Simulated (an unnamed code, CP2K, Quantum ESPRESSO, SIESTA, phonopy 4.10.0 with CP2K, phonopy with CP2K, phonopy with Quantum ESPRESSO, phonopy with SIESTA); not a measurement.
## TaAl (Pm-3m): zone-centre modes from displaced atoms: from forces to phonons, CP2K PBE DZVP-MOLOPT-SR-GTH (own cell)

phonopy 4.10.0 with CP2K 2026.2; DFT PBE, Gaussian and plane waves, DZVP-MOLOPT-SR-GTH basis, GTH pseudopotentials.

The structure was built from a prototype and need not be the compound's stable phase.

Symmetry: Pm-3m, No. 221, cubic system. The conventional cell has a = 3.224 Å, b = 3.224 Å, c = 3.224 Å, α = 90.00°, β = 90.00°, γ = 90.00°. Al has 8 Ta at 2.79 Å nearest. Ta has 8 Al at 2.79 Å nearest. Farther neighbours are not listed.

Worked out from the results:

| Quantity | Value |
| --- | --- |
| highest optical zone-centre mode (no LO-TO term) | 283.9 cm⁻¹ |
| lowest optical zone-centre mode | 283.9 cm⁻¹ |

No LO-TO term; unit eigenvectors of the mass-weighted matrix. The modes at Γ (shares of kinetic energy by element, %):

```
mode  frequency (cm⁻¹)  symmetry  Al %  Ta %
   1               0.0       T1u    13    87
   2               0.0       T1u    13    87
   3               0.0       T1u    13    87
   4             283.9       T1u    87    13
   5             283.9       T1u    87    13
   6             283.9       T1u    87    13
```

The highest optical mode goes from 285.7 cm⁻¹ in the first level to 283.9 cm⁻¹, in a cell 0.2 % smaller.

Q: Write an input that reproduces this.

The system, level and task follow from the heading and the kind of results. Meshes, cutoffs and thresholds can't be read from the results; these are the ones that the run used.

phonons.py

```python
import numpy as np
import phonopy

ph = phonopy.load('phonopy_disp.yaml', produce_fc=False, is_nac=False)
f = np.load('forces.npy')
ph.forces = f - f.mean(axis=1, keepdims=True)
ph.produce_force_constants()
ph.symmetrize_force_constants()
ph.run_qpoints([[0, 0, 0]])
print('THz', np.round(ph.qpoints.frequencies[0], 3))
ph.set_irreps([0, 0, 0], degeneracy_tolerance=0.05)
ph.show_irreps()
```

On the command line:

```sh
python phonons.py
```

Measured cost: 6.4 min on 4 threads of Arm Neoverse V1, shared host (CP2K, forces on displaced supercells, PBE, TaAl, 2 atoms, k-mesh 14×14×14, basis DZVP-MOLOPT-SR-GTH, supercell 1×1×1).

[Host names and launcher messages were left out of these logs when they were recorded.]

[Logs are printed without paths, hosts, clocks, repeated set-up lines and the standing remarks that a program may print on its own settings, such as how far it seeks lower states.]

[Hosts, paths, dates, database ids (printed as entryN), source tags and the programs' standing remarks are cut or masked in the printed files.]

[This study's Quantum ESPRESSO runs used version 7.5.]
